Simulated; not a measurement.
# BP (honeycomb monolayer): the gap up the ladder of methods

Which level of theory is worth its cost for the gap of BP (honeycomb monolayer)?

Calculated with an electronic-structure code; density functionals, hybrids and G0W0, plane waves, PAW.

In doubt: masses and optical values from hybrid runs of this build are listed as unsure (step 6), which bears on the screening that GW takes from such a start.

### 1. The structure

The cell holds 2 atoms: 1 B and 1 P. Its edges and angles: a = 3.213 Å, b = 3.213 Å, c = 23.200 Å, α = 90.0°, β = 90.0°, γ = 120.0°. Vacuum lies along c.

The structure was relaxed with PBE. The runs that relaxed it are not among those shown. The Coulomb interaction is cut off across the vacuum.

### 2. PBE on the 9×9×1 mesh

The cheap functional maps the bands first; the places of the edges decide which points the dearer methods must see.

This step: DFT, PBE, plane waves, PAW; PAW set soft_1.

input.yaml reads:

```yaml
crystal:
  lattice:
    - [3.2134492997, 0.0, 0.0]
    - [-1.6067246498, 2.7829287273, 0.0]
    - [0.0, 0.0, 23.2]
  atoms:
    - { symbol: B, position: [0.3333333333, 0.6666666667, 0.4999992744] }
    - { symbol: P, position: [0.6666666667, 0.3333333333, 0.5000007256] }
  periodic: [true, true, false]
kpoints:
  mp_grid: { grid: [9, 9, 1] }
  band_path:
    path:
      - [0, 0, 0]
      - [0.5, 0, 0]
      - [0.3333333333333, 0.3333333333333, 0]
      - [0, 0, 0]
    npoints: 10
hamiltonian:
  xc: pbe
  pseudopotentials: { kind: paw, paw: { folder: soft_1 } }
scf:
  occupations: { method: fermi_dirac, width: 0.02 }
  n_extra_bands: 4
output:
  eigenvalues: true
  write_density: true
  write_potential: true
  elf: true
  volumetric_format: npy
```

Launch:

```sh
$ dft run input.yaml --threads 4 --pin off --max-ram 17510MiB --backend cpu --events-out ev --progress --plain --runs-dir out
```

Numbers of over 12 decimals in the logs are rounded to 6 here.

What it wrote:

```text
Warning: the atoms were moved onto the symmetric positions of the space group found under crystal.symmetry.tolerance 1.0e-5 (fractional; no operation is sought that the atoms, as they stand in a round, miss by more than twice it, and no atom is moved by as much as it), and the run uses the moved positions. Before a round's move an operation carried an atom to 3.37e-5 Å from where it should land, the largest such dist [...]
scf.n_extra_bands = 4 over 4 filled bands (N_el = 8.0): the run solves 8 bands
Engine: dft, aarch64-unknown-linux-gnu
Pseudopotentials: kind: paw
Pseudopotential: B, paw, valence charge 3, recommended cutoff 420 eV (normal), soft_1/B.paw
Pseudopotential: P, paw, valence charge 5, recommended cutoff 420 eV (normal), soft_1/P.paw
Functional definition: PBE
  parameter kappa = 0.804
  parameter beta = 0.066725
  exchange = pbe_x(kappa = kappa, mu = beta*pi^2/3)
  correlation = pbe_c(beta = beta)
Crystal: 2 atoms, lattice volume = 207.473 Å³
Basis set: ecut = 420 eV, 4085 PW (Γ)
Bands: 8, of which v1, the nominal top of the filled ones, is band 4 counted from 1 (3 counted from 0)
Symmetry: 12 space group operations
Space group: P-6m2 (ITA 187), of the structure as read, at distance tolerance 5.9e-5 Å
k-points: 12 of 81 (time reversal used)
Non-local potential: B, projectors of the file, l = 0: 2, l = 1: 2, l = 2: 1
Non-local potential: P, projectors of the file, l = 0: 2, l = 1: 2, l = 2: 1
PAW form: soft (Blöchl's): semilocal exchange-correlation on the pseudo side does not see the compensation charge
PAW one-centre angular grid: B, 110 points (default); XC on 64 Gauss nodes
PAW one-centre angular grid: P, 110 points (default); XC on 64 Gauss nodes
Initial density: superposition of atomic densities (neutral atoms: chi_scale 0, normalization atom)
Initial wavefunctions: pseudopotential atomic-orbital guess
Functional: x = pbe(κ = 0.804, μ = 0.219515), c = pbe(β = 0.066725)
SCF iter   1: F=—  HF=-912.491655 eV  |F-HF|=—  |Δ(HF+E_count)|=         —  Δρ=3.09e-2  dr2=2.40e0  ethr=3.10e-3  ⟨swp⟩=12.2  Hψ=1345  notcnv=0
preconditioner: auto → LDOS  [metal: Δε(μ)=0.038 eV  Ē_g=11.972 eV  σ=0.020 eV  W_gap=0.45  n_scr=10 (ndim 8)  ℏωp=7.3 eV  f_vac=0.766  D(μ)=0.99/eV (n_scr^D=6)  β→1.0]
SCF iter   2: F=—  HF=-911.646114 eV  |F-HF|=—  |Δ(HF+E_count)|=   8.46e-1  Δρ=9.63e-3  dr2=1.32e-1  ethr=3.10e-3  ⟨swp⟩=4.8  Hψ=392  notcnv=0
preconditioner: auto → none  [insulator: Δε(μ)=1.117 eV  Ē_g=11.187 eV  σ=0.020 eV  W_gap=1.00  n_scr=10 (ndim 8)  ℏωp=7.3 eV  f_vac=0.781  D(μ)=0.00/eV (n_scr^D=0)  ε∞_Penn≈1.4  β→0.5]
SCF iter   3: F=—  HF=-911.677448 eV  |F-HF|=—  |Δ(HF+E_count)|=   3.13e-2  Δρ=1.95e-3  dr2=4.44e-3  ethr=1.65e-3  ⟨swp⟩=3.7  Hψ=283  notcnv=0
SCF iter   4: F=—  HF=-911.684747 eV  |F-HF|=—  |Δ(HF+E_count)|=   7.30e-3  Δρ=7.71e-4  dr2=1.62e-3  ethr=5.55e-5  ⟨swp⟩=4.4  Hψ=288  notcnv=0
SCF iter   5: F=—  HF=-911.684583 eV  |F-HF|=—  |Δ(HF+E_count)|=   1.64e-4  Δρ=7.67e-5  dr2=5.92e-6  ethr=2.02e-5  ⟨swp⟩=3.6  Hψ=208  notcnv=0
SCF iter   6: F=—  HF=-911.684583 eV  |F-HF|=—  |Δ(HF+E_count)|=   3.44e-7  Δρ=1.68e-5  dr2=6.39e-7  ethr=7.39e-8  ⟨swp⟩=3.1  Hψ=222  notcnv=0
SCF iter   7: F=-911.684583 eV  HF=-911.684583 eV  |F-HF|=5.29e-8  |Δ(HF+E_count)|=   2.25e-8  Δρ=1.15e-6  dr2=2.13e-9  ethr=1.25e-9  ⟨swp⟩=7.9  Hψ=622  notcnv=0
SCF 1 converged in 7 iterations: F = -911.684583 eV  dr2 = 2.13e-9
[...]
NSCF: frozen V_eff on 31 k-points
WARN: The output density's exchange-correlation potential varies sharply where the density is thin. Do not read a vacuum level from v_tot or v_xc, or from such a field of the output density. On a cell that repeats whose density bears no net charge and no dipole along the vacuum's axis use v_es (v_loc + v_h of the components); under efield.dipole_correction with no amplitude use v_es + v_field, which holds any externa [...]
SCF converged after 7 iterations
Free energy (F): -911.684583 eV
Harris-Foulkes:  -911.684583 eV  (|F-HF|=5.29e-8)
Internal energy: -911.684583 eV  (E = F + TS)
E sigma→0 (E₀):  -911.684583 eV
Fermi energy:    -4.674112 eV
--- Per-component energies (eV) ---
  E_band       = -89.097755
  E_kinetic    = 117.413969
  E_local      = -3424.638854  (includes V_loc(G=0)·N_el)
  E_nonlocal   = 40.685917
  E_hartree    = 1643.094911
  E_xc         = -104.960644
  E_vxc        = -98.457742  (∫ρ·V_xc dr)
  E_paw        = -636.391203  (= ΣΔE_a)
  E_vpaw       = -10.290676  (= ΣTr[D̂ρ^β])
  E_aug_tail   = 0.000005  (compensation charges beyond the density's cutoff)
  E_ewald      = 1453.111316
  E_smearing   = -0.000000  (= −TS)
  E_closure    = 0.000000  (closes the sum)
  Σ components = -911.684583   (vs F -911.684583, Δ=0.00e0)
--- Band table (eV; the first three rows and the last of 12) ---
  k-point 0: bands = ["-18.8010", "-9.2591", "-6.7840", "-6.7840", "-1.3598 (-1.3599°)", "-0.4727", "-0.4727", "-0.2348"]
  k-point 1: bands = ["-18.6140", "-9.0559", "-7.6882", "-7.1273", "-1.1649 (-1.1650°)", "-0.7628 (-0.7629°)", "-0.0004", "0.2684"]
  k-point 2: bands = ["-18.0629", "-9.5798", "-8.4559", "-7.8080", "-1.4467", "-0.3967 (-0.3968°)", "0.5003", "0.7461"]
  k-point 11: bands = ["-15.3784", "-13.0327", "-11.3832", "-5.1204", "-4.2278", "1.2595", "2.1497", "3.3227"]
  ° read free of the cell's end (the report's vacuum.weakly_bound_levels)
```

The job ended after 2.5 s (4 threads of Arm Neoverse V1, shared host; peak memory 0.4 GiB).

The column dr2 measures how far the density is from self-consistency, as an energy; F and HF (Harris–Foulkes) agree once it is small.

Numbers from this step:

| Quantity | Value |
| --- | --- |
| filled bands | 4 |
| gap | 0.8926 eV |
| valence top at | K |
| conduction bottom at | K |
| least direct gap | 0.8926 eV |
| cell height | 23.2 Å |
| thickness between outer atoms | 0 Å |
| ionisation potential (top face) | 5.120 eV |
| electron affinity (top face) | 4.228 eV |

The gap is direct, at (0.333, 0.333, 0.000).

### 3. HSE06 on the 6×6×1 mesh

The screened hybrid is the usual rung above semilocal functionals: a quarter of exact exchange, cut off beyond a few ångström.

This step: DFT, HSE06, plane waves, PAW; PAW set soft_1.

input.yaml reads:

```yaml
crystal:
  lattice:
    - [3.2134492997, 0.0, 0.0]
    - [-1.6067246498, 2.7829287273, 0.0]
    - [0.0, 0.0, 23.2]
  atoms:
    - { symbol: B, position: [0.3333333333, 0.6666666667, 0.4999992744] }
    - { symbol: P, position: [0.6666666667, 0.3333333333, 0.5000007256] }
  periodic: [true, true, false]
kpoints:
  mp_grid: { grid: [6, 6, 1] }
  band_path:
    path: [[0.0, 0.0, 0.0], [0.5, 0.0, 0.0], [0.3333333333, 0.3333333333, 0.0]]
    npoints: 1
hamiltonian:
  xc: hse06
  pseudopotentials: { kind: paw, paw: { folder: soft_1 } }
scf:
  occupations: { method: fixed }
  n_extra_bands: 4
  convergence: { dr2_threshold: 1.0e-10 }
output:
  eigenvalues: true
```

What it wrote:

```text
[...]
davidson cushion auto → on  (no smearing: the cushion is to keep the highest requested band from converging to the state above it; pin scf.eigensolver.cushion to override)
Crystal: 2 atoms, lattice volume = 207.473 Å³
Basis set: ecut = 420 eV, 4085 PW (Γ)
Bands: 8, of which v1, the nominal top of the filled ones, is band 4 counted from 1 (3 counted from 0)
[... 1 set-up line as in the run before ...]
[...]
k-points: 7 of 36 (time reversal used)
[...]
iter 1 solved again at ethr=2.86e-2 eV; its pass at ethr=1.00e-1 eV (dr2=2.29e0 eV) is discarded
[...]
SCF iter   5: F=-911.669445 eV  HF=-911.669485 eV  |F-HF|=4.02e-5  |Δ(HF+E_count)|=   2.31e-4  Δρ=1.75e-4  dr2=7.57e-5  ethr=1.08e-5  ⟨swp⟩=4.9  Hψ=212  notcnv=1  defer=7
SCF 1 stopped early in 5 iterations: F = -911.669445 eV  dr2 = 7.57e-5
[...]
SCF iter   7: F=-912.233345 eV  HF=-912.233345 eV  |F-HF|=3.24e-11  |Δ(HF+E_count)|=  5.16e-10  Δρ=1.73e-7  dr2=7.11e-11  ethr=1.00e-12  ⟨swp⟩=5.1  Hψ=212  notcnv=0
SCF 3 converged in 7 iterations: F = -912.233345 eV  dr2 = 7.11e-11
hybrid outer 2: dexx = +2.176e-7 eV, tail = 4.72e-10 eV, Δε = 1.35e-3 eV (about 1.85e-5 eV left of the loop's levels)
NSCF: frozen V_eff on 3 k-points
hybrid SCF converged: 2 outer / 13 inner (+5 warm-up), last move |dexx| = 2.18e-7 eV, tail = 4.72e-10 eV
Stability not checked: this state was not tested for a lower state beside it, because the functional holds exact exchange (a hybrid, or Hartree-Fock), whose exchange loop this test does not read (fock_operator; see scf.lower_state_search)
Free energy (F): -912.233345 eV
Frozen-core exchange: fock
[...]
Internal energy: -912.233345 eV  (E = F + TS)
E sigma→0 (E₀):  -912.233345 eV
Fermi energy:    -5.437150 eV
[...]
--- Band table (eV; the first three rows and the last of 7) ---
[...]
the weakly bound empty levels are not read free of the cell's end (exact_exchange)
```

Run time: 15 s. Hardware: 4 threads; peak memory 0.83 GiB; 53 s of CPU time.

This step gave:

* gap: 1.359 eV
* valence top at: K
* conduction bottom at: K
* least direct gap: 1.359 eV
* cell height: 23.2 Å
* thickness between outer atoms: 0 Å
* ionisation potential (top face): 5.437 eV
* electron affinity (top face): 4.078 eV
* exact-exchange fraction: 0.25

The gap stands +0.47 eV against PBE.

### 4. PBE0 on the 6×6×1 mesh

PBE0 keeps its quarter of exact exchange at all distances, which suits crystals with ε∞ near 4 best.

This step: DFT, PBE0, plane waves, PAW; PAW set soft_1.

input.yaml, as its differences from that of step 3:

```diff
@@ -15,3 +15,3 @@
 hamiltonian:
-  xc: hse06
+  xc: pbe0
   pseudopotentials: { kind: paw, paw: { folder: soft_1 } }
@@ -20,3 +20,2 @@
   n_extra_bands: 4
-  convergence: { dr2_threshold: 1.0e-10 }
 output:
```

What it wrote:

```text
[...]
Crystal: 2 atoms, lattice volume = 207.473 Å³
Basis set: ecut = 420 eV, 4085 PW (Γ)
Bands: 8, of which v1, the nominal top of the filled ones, is band 4 counted from 1 (3 counted from 0)
[... 1 set-up line as in the run before ...]
[...]
k-points: 7 of 36 (time reversal used)
[...]
SCF 3 converged in 2 iterations: F = -912.456620 eV  dr2 = 8.55e-8
[...]
Free energy (F): -912.456620 eV
Frozen-core exchange: fock
[...]
Internal energy: -912.456620 eV  (E = F + TS)
E sigma→0 (E₀):  -912.456620 eV
Fermi energy:    -5.747047 eV
[...]
--- Band table (eV; the first three rows and the last of 7) ---
[...]
the weakly bound empty levels are not read free of the cell's end (exact_exchange)
```

The job ended after 14 s (4 threads; peak memory 0.82 GiB; 51 s of CPU time).

This step gave:

* gap: 1.969 eV
* valence top at: K
* conduction bottom at: K
* least direct gap: 1.969 eV
* ionisation potential (top face): 5.747 eV
* electron affinity (top face): 3.778 eV

The gap stands +1.08 eV against PBE.

### 5. G0W0@PBE, 6×6×1 mesh, 402 empty bands, screening to 90 eV, PAW set soft_1 files

G0W0 replaces the xc potential by the self-energy, built once from these orbitals. Only a window of levels is corrected, while the sums run over the empty bands that the input names. This step takes PAW set soft_1 files.

This step: G0W0 on PBE, plane waves, PAW; PAW set soft_1.

input.yaml reads:

```yaml
crystal:
  lattice:
    - [3.2134492997, 0.0, 0.0]
    - [-1.6067246498, 2.7829287273, 0.0]
    - [0.0, 0.0, 23.2]
  atoms:
    - { symbol: B, position: [0.3333333333, 0.6666666667, 0.4999992744] }
    - { symbol: P, position: [0.6666666667, 0.3333333333, 0.5000007256] }
  periodic: [true, true, false]
kpoints:
  mp_grid: { grid: [6, 6, 1] }
hamiltonian:
  xc: pbe
  pseudopotentials: { kind: paw, paw: { folder: soft_1 } }
scf:
  occupations: { method: fixed }
  convergence: { dr2_threshold: 1.0e-10 }
gw:
  n_empty_bands: 402
  ecut_chi: 90.0
  qp_bands: [v2, c2]
  qp_kpoints: band_edges
  screening: { model: contour_deformation }
```

What it wrote:

```text
[...]
Crystal: 2 atoms, lattice volume = 207.473 Å³
Basis set: ecut = 420 eV, 4085 PW (Γ)
Bands: 8, of which v1, the nominal top of the filled ones, is band 4 counted from 1 (3 counted from 0)
[... 1 set-up line as in the run before ...]
[...]
k-points: 7 of 36 (time reversal used)
[...]
3     5     -3.6518    -7.1308    -3.5520   -10.8846  0.6189    -3.4444    -3.4500  root
     3     6     -2.2866    -7.7450    -4.5315   -12.6894  0.6188    -1.8459    -1.8736  root
     6     3    -11.3844   -17.5540     4.0247   -13.2274  0.5078   -11.7096   -11.6862  root ?
     6     4     -5.1138   -13.7042     0.6809   -12.7303  0.6142    -5.4194    -5.4068  root
     6     5     -4.2335    -7.4720    -3.3237   -11.0068  0.6167    -4.0164    -4.0224  root
     6     6      1.2594    -3.4067    -4.2323    -7.7591  0.6798     1.3806     1.3794  root
[key lines of the parts left out:]
SCF converged after 9 iterations
Free energy (F): -911.674686 eV
Fermi energy:    -5.113835 eV
```

The job ended after 91 s (4 threads; peak memory 2.7 GiB).

Numbers from this step:

* bands summed: 406
* plane waves in the screening matrix: 425
* G0W0 gap on the mesh: 1.384 eV
* k of the valence top: 0.3333, 0.3333, 0
* k of the conduction bottom: 0.3333, 0.3333, 0
* starting gap on the mesh: 0.8803 eV
* least direct G0W0 gap on the computed points: 1.384 eV

The gap on the mesh goes from 0.88 eV to 1.38 eV, a correction of +0.50 eV. Between the two edge states, bare exchange in place of the xc potential would open the gap by 4.51 eV, and correlation takes back 4.00 eV.

### 6. G0W0@HSE06, 6×6×1 mesh, 186 empty bands, screening to 54 eV, PAW set soft_1 files

One-shot GW remembers its start. Another functional's orbitals and levels show by how much. Bands and cutoff are not those of the step before, so part of the change comes from them.

This step: G0W0 on HSE06, plane waves, PAW; PAW set soft_1.

input.yaml, the sections that differ from step 5:

```yaml
hamiltonian:
  xc: hse06
  pseudopotentials: { kind: paw, paw: { folder: soft_1 } }
scf:
  occupations: { method: fixed }
gw:
  n_empty_bands: 186
  ecut_chi: 54.0
  qp_bands: [v2, c2]
  qp_kpoints: band_edges
  screening: { model: contour_deformation }
# crystal, kpoints: as in step 5
```

What it wrote:

```text
[...]
Crystal: 2 atoms, lattice volume = 207.473 Å³
Basis set: ecut = 420 eV, 4085 PW (Γ)
Bands: 8, of which v1, the nominal top of the filled ones, is band 4 counted from 1 (3 counted from 0)
[... 1 set-up line as in the run before ...]
[...]
k-points: 7 of 36 (time reversal used)
[...]
1     6     -0.4912    -4.7263    -3.2461    -8.2745  0.7219    -0.1810    -0.1892  root
[...]
3     6     -1.8766    -7.5742    -3.9622   -12.0386  0.6921    -1.3489    -1.3744  root
     6     3    -12.5038   -17.5935     3.5420   -14.2709  0.5900   -12.2908   -12.2844  root ?
     6     4     -5.4373   -13.7553     0.7663   -12.9034  0.6858    -5.5234    -5.5229  root
     6     5     -4.0781    -7.1955    -2.9932   -10.5766  0.6876    -3.6772    -3.6901  root
     6     6      1.6089    -3.2955    -3.7948    -7.1747  0.6932     1.6933     1.6932  root
[key lines of the parts left out:]
Free energy (F): -912.233345 eV
Fermi energy:    -5.437262 eV
```

The job ended after 75 s (4 threads; peak memory 0.89 GiB; 4.3 min of CPU time).

This step gave:

```
bands summed                                 : 190
plane waves in the screening matrix          : 165
G0W0 gap on the mesh                         : 1.833 eV
k of the valence top                         : 0.3333, 0.3333, 0
k of the conduction bottom                   : 0.3333, 0.3333, 0
starting gap on the mesh                     : 1.359 eV
least direct G0W0 gap on the computed points : 1.833 eV
```

Against the run with 6×6×1 mesh, 402 empty bands, screening to 90 eV, PAW set soft_1 files on PBE, the gap moves by +0.45 eV, while the start moved by +0.48 eV.

### 7. All levels together

Times are wall times on 4 threads of Arm Neoverse V1, shared host, good to a factor of about two. G0W0 rows are gaps on the mesh, lowered by the amount that the mesh misses the start's edges, a rough step that assumes the same correction there, and left as they are where G0W0 moved an edge. Each GW time includes its own self-consistent start, and the row with a band path holds that path's cost.

```csv
level,mesh,"empty bands, cutoff",gap (eV),least direct gap (eV),time
PBE,9×9×1,-,0.89,0.89,2.5 s
HSE06,6×6×1,-,1.36,1.36,15 s
PBE0,6×6×1,-,1.97,1.97,14 s
G0W0@PBE,6×6×1,"402, 90 eV",1.38,-,91 s
G0W0@HSE06,6×6×1,"186, 54 eV",1.83,-,75 s
```

### 8. Outcome

- PBE: 0.89 eV
- HSE06: 1.36 eV
- PBE0: 1.97 eV
- G0W0@PBE: 1.38 eV (406 bands)
- G0W0@HSE06: 1.83 eV (190 bands)
- how G0W0 is read: gap on the mesh, lowered by the amount that the mesh misses the start's edges, a rough step that assumes the same correction there
- known limits: not at the basis limit; coarse mesh for a sheet

In words: The lowest rung within 0.25 eV of G0W0@PBE is HSE06 (1.36 eV), though that yardstick moves with the start of G0W0. Of the functionals, HSE06 lies nearest G0W0@PBE (−0.03 eV), at 0.16 times its time. The G0W0 values span 0.45 eV over their starting points, which themselves span 0.48 eV; the highest and lowest are at different counts of bands, so the spread is not like for like. PBE0 lies 0.61 eV above HSE06, from the long-range exchange that HSE06 screens away. The G0W0 rows differ in bands and cutoff, so their differences hold a basis part of either sign. Bands and cutoff are finite, so the gap is not at the basis limit. The miss can reach some tenths of an eV and take either sign; the mesh is an error of its own. The mesh in the plane is coarse for a sheet; gap and any exciton binding can still move on denser ones.

[Paths, hosts, dates, memory and timing lines, banners, echoed tables and standing remarks are left out of the program output.]

[Logs are printed without paths, hosts, clocks, repeated set-up lines and the standing remarks that a program may print on its own settings, such as how far it seeks lower states.]

[Runs of the session that timed out or met a known fault of the program may be left out.]

[Cells called generated may have been cut or substituted from an entry of the Crystallography Open Database or the Materials Project.]

[Hosts, paths, dates, database ids (printed as entryN), source tags and the programs' standing remarks are cut or masked in the printed files.]
